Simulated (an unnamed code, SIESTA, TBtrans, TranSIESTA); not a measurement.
# Green-function transport: 4 layers of LiF(001) between Al(100) leads (relaxed at zero bias, lead layers held), part 3 of 6

Which level of theory is enough for the transmission of 4 layers of LiF(001) between Al(100) leads (relaxed at zero bias, lead layers held)? The current runs along the third cell vector; the first and last atoms are layers of the leads.

SIESTA 5.4.2, the unnamed code, TranSIESTA 5.4.2 and TBtrans 5.4.2; PBE, numerical atomic orbitals (DZP), PseudoDojo norm-conserving files converted to PSML; other levels are named step by step (the session's first sound run).

So far. Step 3 (The same cell by plane waves): The transmission at the Fermi level is 2.5e-6. Step 4 (Bulk run of the lead): SIESTA lists orbital radii in bohr. The longest on the lead's atoms, 7.97 bohr, is 4.22 Å, so two such orbitals overlap up to 8.43 Å; the nearest atoms of layers two apart are 10.30 Å apart. The projectors of the pseudopotentials let the Hamiltonian reach a little farther than the overlap.

**5. The junction at zero bias, case PBE, DZP**

This step: PBE, numerical atomic orbitals (DZP), PseudoDojo norm-conserving files converted to PSML; open system by non-equilibrium Green functions (TranSIESTA 5.4.2).

System of this step: 4 layers of LiF(001) between Al(100) leads as built, then relaxed. The cell holds 20 atoms: 12 Al, 4 F and 4 Li. Cell: a = 2.857 Å, b = 2.857 Å, c = 33.510 Å, α = 90.0°, β = 90.0°, γ = 90.0°. Regions: left electrode layer, 4 atoms (4 Al); scattering region, 12 atoms (4 Al, 4 F and 4 Li); right electrode layer, 4 atoms (4 Al). The structure's axis is c.

The scattering region is made self-consistent with the leads attached; the density comes from a contour in the complex plane, and the charge is free to flow in or out.

DEV.fdf reads:

```
SystemLabel DEV
NumberOfAtoms 20
NumberOfSpecies 3
%block ChemicalSpeciesLabel
  1 13 Al
  2 9 F
  3 3 Li
%endblock ChemicalSpeciesLabel
LatticeConstant 1.0 Ang
%block LatticeVectors
  2.856711 0.000000 0.000000
  0.000000 2.856711 0.000000
  0.000000 0.000000 33.510000
%endblock LatticeVectors
AtomicCoordinatesFormat Ang
%block AtomicCoordinatesAndAtomicSpecies
  0.000000 0.000000 1.010000 1
  1.428356 1.428356 3.030000 1
  0.000000 0.000000 5.050000 1
  1.428356 1.428356 7.070000 1
  0.000000 0.000000 9.111766 1
  1.428356 1.428356 11.163682 1
  1.428356 1.428356 13.774995 2
  0.000000 0.000000 13.769407 3
  0.000000 0.000000 15.753751 2
  1.428356 1.428356 15.754426 3
  1.428356 1.428356 17.756246 2
  0.000000 0.000000 17.755576 3
  0.000000 0.000000 19.735005 2
  1.428356 1.428356 19.740593 3
  0.000000 0.000000 22.346331 1
  1.428356 1.428356 24.398243 1
  0.000000 0.000000 26.440000 1
  1.428356 1.428356 28.460000 1
  0.000000 0.000000 30.480000 1
  1.428356 1.428356 32.500000 1
%endblock AtomicCoordinatesAndAtomicSpecies
XC.Functional GGA
XC.Authors PBE
PAO.BasisSize DZP
PAO.EnergyShift 0.01 Ry
PAO.SplitNorm 0.15
Mesh.Cutoff 300 Ry
ElectronicTemperature 300 K
Spin non-polarized
MaxSCFIterations 200
SCF.MustConverge true
SCF.DM.Tolerance 0.002
SCF.H.Tolerance 0.03 eV
TS.SCF.DM.Tolerance 0.0001
TS.SCF.H.Tolerance 2.205e-04 Ry
SCF.Mixer.Method Pulay
SCF.Mixer.Weight 0.05
SCF.Mixer.History 10
WriteMullikenPop 1
PAO.Polarization.NonPerturbative true
%block kgrid.MonkhorstPack
  10 0 0 0.0
  0 10 0 0.0
  0 0 2 0.0
%endblock kgrid.MonkhorstPack
%block TS.Elecs
  Left
  Right
%endblock TS.Elecs
%block TS.Elec.Left
  HS ELEC.TSHS
  DM-init bulk
  chemical-potential Left
  semi-inf-direction -A3
  electrode-position 1
  bulk true
  Eta 0.0001 eV
  Out-of-core true
  tbt.Out-of-core false
%endblock TS.Elec.Left
%block TS.Elec.Right
  HS ELEC.TSHS
  DM-init bulk
  chemical-potential Right
  semi-inf-direction +A3
  electrode-position end -1
  bulk true
  Eta 0.0001 eV
  Out-of-core true
  tbt.Out-of-core false
%endblock TS.Elec.Right
%block TS.ChemPots
  Left
  Right
%endblock TS.ChemPots
%block TS.ChemPot.Left
  mu V/2
  contour.eq
    begin
      C-Left
      T-Left
    end
%endblock TS.ChemPot.Left
%block TS.Contour.C-Left
  part circle
  from -70.0 eV + V/2 to -10 kT + V/2
  points 40
  method g-legendre
%endblock TS.Contour.C-Left
%block TS.Contour.T-Left
  part tail
  from prev to inf
  points 10
  method g-fermi
%endblock TS.Contour.T-Left
%block TS.ChemPot.Right
  mu -V/2
  contour.eq
    begin
      C-Right
      T-Right
    end
%endblock TS.ChemPot.Right
%block TS.Contour.C-Right
  part circle
  from -70.0 eV - V/2 to -10 kT - V/2
  points 40
  method g-legendre
%endblock TS.Contour.C-Right
%block TS.Contour.T-Right
  part tail
  from prev to inf
  points 10
  method g-fermi
%endblock TS.Contour.T-Right
TS.Elecs.Neglect.Principal true
TS.Contours.Eq.Pole 2.5 eV
%block TS.Contours.nEq
  neq
%endblock TS.Contours.nEq
%block TS.Contour.nEq.neq
  part line
  from -|V|/2 - 5 kT to |V|/2 + 5 kT
  delta 0.02 eV
  method mid-rule
%endblock TS.Contour.nEq.neq
Diag.ParallelOverK true
SaveElectrostaticPotential true
DM.UseSaveDM true
SolutionMethod transiesta
TS.Voltage 0 eV
TS.SCF.dQ.Converge false
TS.Contours.nEq.Eta 0.005 eV
```

Launch:

```bash
OMP_NUM_THREADS=1 mpirun -n 4 siesta DEV.fdf > dzp.scf0.out
```

The log of the run:

```text
[set-up: chosen lines alone; mixer, timer, moment and ruler lines and repeats of a warning are left out throughout]
                           *  WELCOME TO SIESTA  *
reinit: Reading from file DEV.fdf
reinit: System Label: DEV
Semicore shell(s) with  2 electrons included in the valence for Li
# WARNING: This information might be incomplete!
siesta: System type = bulk
initatomlists: Number of atoms, orbitals, and projectors:     20   232   300
redata: Spin configuration                          = none
redata: Mesh Cutoff                                 =   300.0000 Ry
redata: Max. number of SCF Iter                     =      200
Total number of electrons:    76.000000
siesta: k-grid: Number of k-points = 116
Electrode: Left has very few k-points in the semi-infinite direction, at least 20 is recommended.
ts: Voltage                                         =    0.0000 Volts
ts: Electronic temperature                          =  300.000000 K
ts: Solution method                                 =    BTD
ts:           >> Electrodes <<
ts: >> Left
ts:   Semi-infinite direction for electrode         = negative wrt. E3
ts:   Chemical shift                                =    0.000000 eV
ts:   Electronic temperature                        =  300.000000 K
ts:   Bulk H, S in electrode region                 =    T
ts: >> Right
ts:   Semi-infinite direction for electrode         = positive wrt. E3
ts:   Chemical shift                                =    0.000000 eV
ts:   Electronic temperature                        =  300.000000 K
ts:   Bulk H, S in electrode region                 =    T
ts:            >> Residual contour <<
ts:    Number of poles                              =   16
ts:          >> Equilibrium contour <<
 Left principal cell is perfect!
 Right principal cell is perfect!
Attempting to read DM, EDM from TSDE file... Failed...
Attempting to read DM from file... Failed...
transiesta: Initialization run using siesta
InitMesh: MESH = 30 x 30 x 360 = 324000
InitMesh: Mesh cutoff (required, used) =   300.000   304.798 Ry
[...]
iscf     Eharris(eV)        E_KS(eV)     FreeEng(eV)     dDmax    Ef(eV) dHmax(eV)
   scf:    1    -4184.867542    -4230.078251    -4230.090715  1.267537 -4.550415 29.982636
   scf:    2    -4196.265964    -4222.794037    -4222.801733  0.051117 -4.286394 46.596354
   scf:    3    -4229.929346    -4232.662705    -4232.673851  0.034318 -4.608680 14.919689
   scf:    4    -4232.612675    -4232.698784    -4232.710628  0.010576 -4.607102 16.779445
   scf:    5    -4233.755422    -4233.513831    -4233.526140  0.024758 -4.546166  2.307032
   scf:    6    -4233.620900    -4233.601288    -4233.613634  0.018810 -4.646144  1.289025
   scf:    7    -4233.614244    -4233.612134    -4233.624468  0.001868 -4.650820  0.484121
   scf:    8    -4233.547331    -4233.606718    -4233.618808  0.012424 -4.669629  1.170122
   scf:    9    -4233.641960    -4233.629517    -4233.641618  0.002880 -4.673410  0.415225
   scf:   10    -4233.496791    -4233.586499    -4233.598454  0.005843 -4.687884  2.911561
   scf:   11    -4233.654287    -4233.633073    -4233.645001  0.010391 -4.726062  1.140494
   scf:   12    -4233.633412    -4233.636690    -4233.648615  0.003549 -4.736890  0.277098
   scf:   13    -4233.636331    -4233.637564    -4233.649487  0.004307 -4.747726  0.426878
   scf:   14    -4233.638414    -4233.638294    -4233.650213  0.002095 -4.756606  0.042606
   scf:   15    -4233.638309    -4233.638301    -4233.650223  0.000144 -4.757015  0.035225
   scf:   16    -4233.638328    -4233.638320    -4233.650253  0.000755 -4.758916  0.010979
SCF Convergence by DM+H criterion
max |DM_out - DM_in|         :     0.0007547723
max |H_out - H_in|      (eV) :     0.0109785519
SCF cycle converged after 16 iterations
[...]
*  WELCOME TO TRANSIESTA  *
[...]
transiesta: Initializing bulk DM in electrodes.
[...]
transiesta: Charge distribution, target =     76.00000
Total charge                  [Q]  :     75.97929
Device                        [D]  :     51.20106
Left                          [E1] :    10.99007
Left                 / device [C1] :     0.89408
Right                         [E2] :    10.99007
Right                / device [C2] :     0.89408
Other                         [O]  :      1.00993
Excess charge                [dQ]  : -2.07119E-02
ts-q:         D        E1        C1        E2        C2         dQ
ts-q:    51.073    10.990     0.994    10.990     1.001  0.576E-01
[...]
iscf     Eharris(eV)        E_KS(eV)     FreeEng(eV)     dDmax    Ef(eV) dHmax(eV)
ts-scf:    1    -4495.108361    -4494.081645    -4494.081645  0.068770 -4.758916  2.617235
ts-q:    51.311    10.990     1.110    10.990     0.823  0.234E+00
ts-scf:    2    -4485.953544    -4492.020013    -4492.020013  0.096313 -4.758916 19.401940
ts-q:    51.304    10.990     0.229    10.990     1.130 -0.347E+00
ts-scf:    3    -4402.971165    -4466.826264    -4466.826264  0.251149 -4.758916 44.426561
ts-q:    51.091    10.990     0.639    10.990     0.437 -0.843E+00
[... further lines left out ...]
ts-q:    51.115    10.990     0.962    10.990     0.938  0.444E-02
ts-scf:    8    -4492.989741    -4493.271428    -4493.271428  0.008152 -4.758916  1.447729
ts-q:    51.112    10.990     0.953    10.990     0.936 -0.926E-02
ts-scf:    9    -4493.001367    -4493.134846    -4493.134846  0.005505 -4.758916  1.003538
ts-q:    51.109    10.990     0.905    10.990     0.971 -0.252E-01
ts-scf:   10    -4492.291998    -4492.824689    -4492.824689  0.017341 -4.758916  3.682386
ts-q:    51.115    10.990     0.966    10.990     0.938  0.907E-02
ts-scf:   11    -4493.594214    -4493.357859    -4493.357859  0.014268 -4.758916  1.494315
ts-q:    51.115    10.990     0.948    10.990     0.952  0.456E-02
ts-scf:   12    -4493.261631    -4493.323148    -4493.323148  0.004381 -4.758916  0.267958
ts-q:    51.113    10.990     0.943    10.990     0.950 -0.358E-02
ts-scf:   13    -4493.132068    -4493.226221    -4493.226221  0.001297 -4.758916  0.415672
ts-q:    51.112    10.990     0.945    10.990     0.944 -0.868E-02
ts-scf:   14    -4493.109510    -4493.168158    -4493.168158  0.001367 -4.758916  0.175874
ts-q:    51.114    10.990     0.948    10.990     0.947 -0.832E-03
ts-scf:   15    -4493.348582    -4493.260364    -4493.260364  0.000993 -4.758916  0.030394
ts-q:    51.114    10.990     0.947    10.990     0.947 -0.182E-02
ts-scf:   16    -4493.237926    -4493.248925    -4493.248925  0.000123 -4.758916  0.002346
ts-q:    51.114    10.990     0.947    10.990     0.947 -0.263E-02
ts-scf:   17    -4493.229020    -4493.238792    -4493.238792  0.000190 -4.758916  0.022078
ts-q:    51.114    10.990     0.947    10.990     0.947 -0.127E-02
ts-scf:   18    -4493.269572    -4493.254500    -4493.254500  0.000209 -4.758916  0.019726
ts-q:    51.114    10.990     0.947    10.990     0.947 -0.192E-02
ts-scf:   19    -4493.239666    -4493.246937    -4493.246937  0.000100 -4.758916  0.001756
SCF Convergence by DM+H criterion
max |DM_out - DM_in|         :     0.0000996840
max |H_out - H_in|      (eV) :     0.0017564098
     Q(TS) - Q(dev)          :    -0.0019216778
SCF cycle converged after 19 iterations
[...]
siesta: E_KS(eV) =            -4233.2879
[...]
Max    0.254392    constrained
[...]
Max    0.103951    constrained
[...]
transiesta: Charge distribution, target =     76.00000
Total charge                  [Q]  :     75.99808
Device                        [D]  :     51.11378
Left                          [E1] :    10.99007
Left                 / device [C1] :     0.94712
Right                         [E2] :    10.99007
Right                / device [C2] :     0.94711
Other                         [O]  :      1.00993
Excess charge                [dQ]  : -1.92168E-03
[...]
siesta: Final energy (eV):
siesta:  Band Struct. =   -1233.218771
siesta:       Kinetic =    2621.290044
siesta:       Hartree =   14476.758031
siesta:         Edftu =       0.000000
siesta:       Eso     =       0.000000
siesta:    Ext. field =       0.000000
siesta:         Exch. =   -1050.468124
siesta:         Corr. =     -95.020566
siesta:     Bulk bias =       0.000000
siesta:   Exch.-corr. =   -1145.488690
siesta:  Ion-electron =  -31535.650553
siesta:       Ion-ion =   11349.803260
siesta:       Ekinion =       0.000000
siesta: D3 dispersion =       0.000000
siesta:         Total =   -4233.287908
ts:         E-dN  =       0.000000
ts:     Band Stru =   -1020.360131
ts:       Kinetic =    2444.100368
ts:      Ion-elec =  -31618.419905
ts:         Total =   -4493.246937
siesta:         Fermi =      -4.758916
siesta: Atomic forces (eV/Ang):
siesta:      1    0.000001    0.000001    0.001546
siesta:      2   -0.000008   -0.000007    0.014398
siesta:      3    0.000001    0.000008   -0.087351
siesta:      4    0.000000   -0.000012   -0.254392
siesta:      5    0.000001    0.000003    0.103951
siesta:      6   -0.000001   -0.000001   -0.013017
siesta:      7   -0.000001   -0.000004    0.036724
siesta:      8    0.000000    0.000004    0.024748
siesta:      9    0.000001    0.000000    0.041752
siesta:     10   -0.000001    0.000000    0.031150
siesta:     11   -0.000001   -0.000002   -0.041693
siesta:     12    0.000001    0.000002   -0.031192
siesta:     13    0.000001   -0.000001   -0.036698
siesta:     14   -0.000001    0.000002   -0.024758
siesta:     15    0.000001    0.000000    0.013153
siesta:     16   -0.000001    0.000001   -0.103817
siesta:     17    0.000002   -0.000010    0.254365
siesta:     18   -0.000001    0.000006    0.087329
siesta:     19    0.000001    0.000002   -0.014514
siesta:     20   -0.000001   -0.000001   -0.001671
siesta: ----------------------------------------
siesta:    Tot   -0.000008   -0.000008    0.000011
[...]
WARNING: BASIS_ENTHALPY and BASIS_HARRIS_ENTHALPY files are deprecated. They will be removed in future releases.
[...]
Mulliken Atomic Populations:
Atom #   charge [q] valence [e]  Species
     1    -0.000000    3.000000  Al
     2    -0.000364    3.000364  Al
     3     0.007655    2.992345  Al
     4     0.024114    2.975886  Al
     5    -0.050059    3.050059  Al
     6     0.073630    2.926370  Al
     7    -0.334795    7.334795  F
     8     0.292994    2.707006  Li
     9    -0.396359    7.396359  F
    10     0.384144    2.615856  Li
    11    -0.396359    7.396359  F
    12     0.384144    2.615856  Li
    13    -0.334796    7.334796  F
    14     0.292993    2.707007  Li
    15     0.073628    2.926372  Al
    16    -0.050060    3.050060  Al
    17     0.024122    2.975878  Al
    18     0.007655    2.992345  Al
    19    -0.000364    3.000364  Al
    20     0.000000    3.000000  Al
--------------------
 Total     0.001922
[...]
Job completed
Job completed
```

This step gave:

| Item | Value |
| --- | --- |
| orbitals | 232 |
| excess charge of the open region | -0.00192 e |

The open region is not held to a fixed charge; it ends 0.0019 electron under neutrality, which is small.

**6. T(E) at 0 V, case PBE, DZP**

This step: PBE, numerical atomic orbitals (DZP), PseudoDojo norm-conserving files converted to PSML; open system by non-equilibrium Green functions (TBtrans 5.4.2).

With the Hamiltonian fixed, the transmission follows on an energy grid along the real axis; no further self-consistency is needed.

TBT.fdf reads:

```
TS.Voltage 0 eV
%block TBT.k
  18 0 0 0.0
  0 18 0 0.0
  0 0 1 0.0
%endblock TBT.k
%block TBT.Contour.line
  from -1.02 eV to 1.02 eV
  delta 0.04 eV
  method mid-rule
%endblock TBT.Contour.line
TBT.T.Bulk true
TBT.DOS.Gf true
TBT.T.Eig 0
TBT.Elecs.Eta 0.0001 eV
%include DEV.fdf
```

Launch:

```bash
OMP_NUM_THREADS=1 mpirun -n 4 tbtrans TBT.fdf > dzp.tbt0.out
```

The log of the run:

```text
[set-up: chosen lines alone; mixer, timer, moment and ruler lines and repeats of a warning are left out throughout]
                           *  WELCOME TO TBtrans  *
reinit: Reading from file TBT.fdf
reinit: System Label: DEV
tbt: Number of transport k-points = 164
tbt: Electronic temperature (reference)             =  300.0000 K
tbt: No applied bias
tbt:           >> Electrodes <<
tbt: >> Left
tbt:   Chemical shift                               =    0.000000 eV
tbt:   Electronic temperature                       =  300.000000 K
tbt:   Electrode self-energy imaginary Eta          =  0.1000E-03 eV
tbt: >> Right
tbt:   Chemical shift                               =    0.000000 eV
tbt:   Electronic temperature                       =  300.000000 K
tbt:   Electrode self-energy imaginary Eta          =  0.1000E-03 eV
ts:              >> TBtrans contour <<
 Left principal cell is perfect!
 Right principal cell is perfect!
Region (12): [A]-device
  [ 5 -- 16 ]
  [ 1 -- 4 ]
  [ 17 -- 20 ]
  [ 12 -- 16 ]
Region (3): [TRI] device region
tbt: Estimated file size of DEV.TBT.nc: 7.508 MB
[...]
Currents (ensure entire Fermi function window):
Left -> Right, V [V] / I [A]:  0.00000     V /  0.00000     A
Left -> Right, V [V] / P [W]:  0.00000     V /  0.00000     W
```

This step gave:

```yaml
transmission_at_the_fermi_level: 5.98e-6
open_channels_of_the_lead: 1.682
conductance: 2.64e-5 G₀
conductance_per_area: 2.51e10 S/m²
```

One spin. Table of transmission by energy, zero at the Fermi level:

| energy (eV) | transmission |
| --- | --- |
| -1.000 | 2.3e-6 |
| -0.960 | 2.3e-6 |
| -0.880 | 2.9e-6 |
| -0.840 | 2.8e-6 |
| -0.800 | 3.9e-6 |
| -0.720 | 2.4e-6 |
| -0.680 | 2.8e-6 |
| -0.640 | 3.6e-6 |
| -0.560 | 2.5e-6 |
| -0.520 | 2.4e-6 |
| -0.440 | 2.4e-6 |
| -0.400 | 1.0e-5 |
| -0.360 | 2.3e-6 |
| -0.280 | 2.2e-6 |
| -0.240 | 2.5e-6 |
| -0.200 | 5.6e-4 |
| -0.120 | 4.0e-6 |
| -0.080 | 2.3e-6 |
| -0.040 | 2.1e-4 |
| 0.000 | 6.0e-6 |
| 0.040 | 3.2e-6 |
| 0.080 | 2.4e-6 |
| 0.120 | 2.4e-6 |
| 0.200 | 2.6e-6 |
| 0.240 | 2.8e-6 |
| 0.280 | 4.7e-6 |
| 0.360 | 2.9e-6 |
| 0.400 | 3.1e-6 |
| 0.440 | 3.7e-6 |
| 0.520 | 2.6e-5 |
| 0.560 | 0.00133 |
| 0.640 | 1.1e-5 |
| 0.680 | 4.7e-6 |
| 0.720 | 4.8e-6 |
| 0.800 | 7.2e-6 |
| 0.840 | 5.7e-6 |
| 0.880 | 6.4e-6 |
| 0.960 | 9.8e-6 |
| 1.000 | 2.4e-5 |

At the mean Fermi level; k in fractions of b1, b2. Transmission by k, the first 40 of 164 rows:

| k1 | k2 | weight | t |
| --- | --- | --- | --- |
| -0.4444 | 0 | 0.006173 | 1.27e-5 |
| -0.3889 | 0 | 0.006173 | 9.85e-8 |
| -0.3333 | 0 | 0.006173 | 8.42e-7 |
| -0.2778 | 0 | 0.006173 | 1.36e-6 |
| -0.2222 | 0 | 0.006173 | 9.07e-6 |
| -0.1667 | 0 | 0.006173 | 2.37e-6 |
| -0.1111 | 0 | 0.006173 | 9.61e-8 |
| -0.05556 | 0 | 0.006173 | 5.28e-7 |
| 0 | 0 | 0.003086 | 1.12e-6 |
| 0.5 | 0 | 0.003086 | 7.76e-6 |
| -0.4444 | 0.05556 | 0.006173 | 1.11e-5 |
| -0.3889 | 0.05556 | 0.006173 | 8.04e-8 |
| -0.3333 | 0.05556 | 0.006173 | 7.88e-7 |
| -0.2778 | 0.05556 | 0.006173 | 1.34e-6 |
| -0.2222 | 0.05556 | 0.006173 | 7.32e-6 |
| -0.1667 | 0.05556 | 0.006173 | 2.85e-6 |
| -0.1111 | 0.05556 | 0.006173 | 3.26e-7 |
| -0.05556 | 0.05556 | 0.006173 | 1.81e-7 |
| 0 | 0.05556 | 0.006173 | 5.28e-7 |
| 0.05556 | 0.05556 | 0.006173 | 1.81e-7 |
| 0.1111 | 0.05556 | 0.006173 | 3.26e-7 |
| 0.1667 | 0.05556 | 0.006173 | 2.85e-6 |
| 0.2222 | 0.05556 | 0.006173 | 7.32e-6 |
| 0.2778 | 0.05556 | 0.006173 | 1.34e-6 |
| 0.3333 | 0.05556 | 0.006173 | 7.88e-7 |
| 0.3889 | 0.05556 | 0.006173 | 8.04e-8 |
| 0.4444 | 0.05556 | 0.006173 | 1.11e-5 |
| 0.5 | 0.05556 | 0.006173 | 7.09e-6 |
| -0.4444 | 0.1111 | 0.006173 | 6.67e-6 |
| -0.3889 | 0.1111 | 0.006173 | 1.57e-4 |
| -0.3333 | 0.1111 | 0.006173 | 6.70e-7 |
| -0.2778 | 0.1111 | 0.006173 | 5.36e-7 |
| -0.2222 | 0.1111 | 0.006173 | 4.58e-6 |
| -0.1667 | 0.1111 | 0.006173 | 3.61e-6 |
| -0.1111 | 0.1111 | 0.006173 | 1.64e-6 |
| -0.05556 | 0.1111 | 0.006173 | 3.26e-7 |
| 0 | 0.1111 | 0.006173 | 9.61e-8 |
| 0.05556 | 0.1111 | 0.006173 | 3.26e-7 |
| 0.1111 | 0.1111 | 0.006173 | 1.64e-6 |
| 0.1667 | 0.1111 | 0.006173 | 3.61e-6 |

Mulliken DOS an atom, one spin over height of the atomic layer and energy from the Fermi level.

log10 of the mean of each cell in states/eV. Values, 12 rows by 8 columns:
```
 0.1  0.2 -2.3 -3.1 -3.1 -2.3  0.2  0.1
-0.7 -0.7 -2.1 -3.1 -3.1 -2.1 -0.7 -0.7
-0.7 -0.6 -1.8 -3.0 -3.0 -1.8 -0.6 -0.7
-0.8 -0.7 -2.2 -3.1 -3.1 -2.2 -0.7 -0.8
-0.8 -0.7 -2.2 -3.1 -3.1 -2.2 -0.7 -0.8
-0.8 -0.7 -2.1 -3.1 -3.1 -2.1 -0.7 -0.8
-0.5 -0.4 -1.5 -2.7 -2.7 -1.5 -0.4 -0.5
-0.8 -0.7 -2.0 -3.0 -3.0 -2.0 -0.7 -0.8
-0.8 -0.8 -2.2 -3.1 -3.1 -2.2 -0.8 -0.8
-0.8 -0.8 -2.1 -3.1 -3.1 -2.1 -0.8 -0.8
-0.8 -0.8 -2.1 -3.1 -3.1 -2.1 -0.8 -0.8
-0.8 -0.8 -2.2 -3.1 -3.1 -2.2 -0.8 -0.8
```
Columns: height of the atomic layer (Å) from 9.11 to 24.4 (not evenly spaced); rows upwards: energy from the Fermi level (eV) from -1 to 1.

One spin. Table of open channels of the lead by energy, zero at the Fermi level:

| energy (eV) | open channels of the lead |
| --- | --- |
| -1.000 | 1.55 |
| -0.920 | 1.53 |
| -0.800 | 1.56 |
| -0.720 | 1.56 |
| -0.600 | 1.53 |
| -0.520 | 1.53 |
| -0.440 | 1.53 |
| -0.320 | 1.51 |
| -0.240 | 1.53 |
| -0.160 | 1.56 |
| -0.040 | 1.71 |
| 0.000 | 1.68 |
| 0.040 | 1.71 |
| 0.160 | 1.70 |
| 0.240 | 1.77 |
| 0.320 | 1.74 |
| 0.440 | 1.70 |
| 0.520 | 1.68 |
| 0.600 | 1.75 |
| 0.720 | 1.77 |
| 0.800 | 1.75 |
| 0.920 | 1.84 |
| 1.000 | 1.89 |

The conductance is 2.6e-5 G0. That is a thermal mean; T at the Fermi level itself gives 6.0e-6 G0, and T(E) is not smooth near it. One point of the energy grid, at -0.04 eV, carries about 93 % of the thermally weighted sum, so the grid doesn't resolve T(E) there and the value is uncertain. By hand: With G0 = 2e²/h = 77.48 µS, G = 2.6e-5 × 77.48 µS = 0.00205 µS, a resistance of 489 MΩ a cell. Per area that is a resistance of 39.9 Ω µm². The largest transmission lies at k = (-0.39, 0.11), 1.6e-4.

(Part 3 of 6 ends here.)

[Logs are printed without paths, hosts, clocks, repeated set-up lines and the standing remarks that a program may print on its own settings, such as how far it seeks lower states.]

[Hosts, paths, dates, database ids (printed as entryN), source tags and the programs' standing remarks are cut or masked in the printed files.]

[The hand estimate by Mott's formula is printed only where it lies within 25 % of the full integral.]
